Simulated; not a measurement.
Records of electronic-structure calculations.

How much does Mg in Cu(100), 2x2 scatter?. The cell holds 56 atoms: 55 Cu and 1 Mg. Its edges and angles: a = 5.112 Å, b = 5.112 Å, c = 25.305 Å, α = 90.0°, β = 90.0°, γ = 90.0°. It derives from Cu. Regions: lead, 32 atoms (32 Cu); scattering region, 24 atoms (23 Cu and 1 Mg). The structure is stacked along c, and the current runs across the ab planes. The calculation used plane-wave DFT, PBE, PAW files; relaxation with the lead's layers held; PAW set soft_1 (and 2 further levels or steps), with cutoff 420 eV, 4×4×1 k-mesh, Fermi-Dirac occupations, smearing width 0.1 eV, face Cu(100), defect Mg, site substitutional, lateral cell 2x2, PAW set soft 1 in one of its runs. The share of channels that pass, rigid is 0.958 and the area resistance, rigid is 0.0413 fΩ m². The resistivity per at.% from the area resistance, times 3/4, rigid is 0.685 µΩ cm and the share of channels that pass, relaxed is 0.946. The area resistance, relaxed is 0.0520 fΩ m² and the resistivity per at.% from the area resistance, times 3/4, relaxed is 0.864 µΩ cm. It took 3 runs, 21 min in all on 4 threads of Arm Neoverse V1, shared host (the runs of this entry). The plane of defects adds 0.052 fΩ m². Scaled to one atomic per cent that is 1.2 µΩ cm as it stands and 0.86 with the factor 3/4 for isotropic scattering on a spherical Fermi surface. These are rough estimates of the dilute value, not bounds. One Mg in each 2x2 cell reflects 5.4 % of the lead's channels. This run has no spin polarisation although its electron count is odd. The program's warnings: symmetry narrowed by constraints.

[Hosts, paths, dates, database ids (printed as entryN), source tags and the programs' standing remarks are cut or masked in the printed files.]
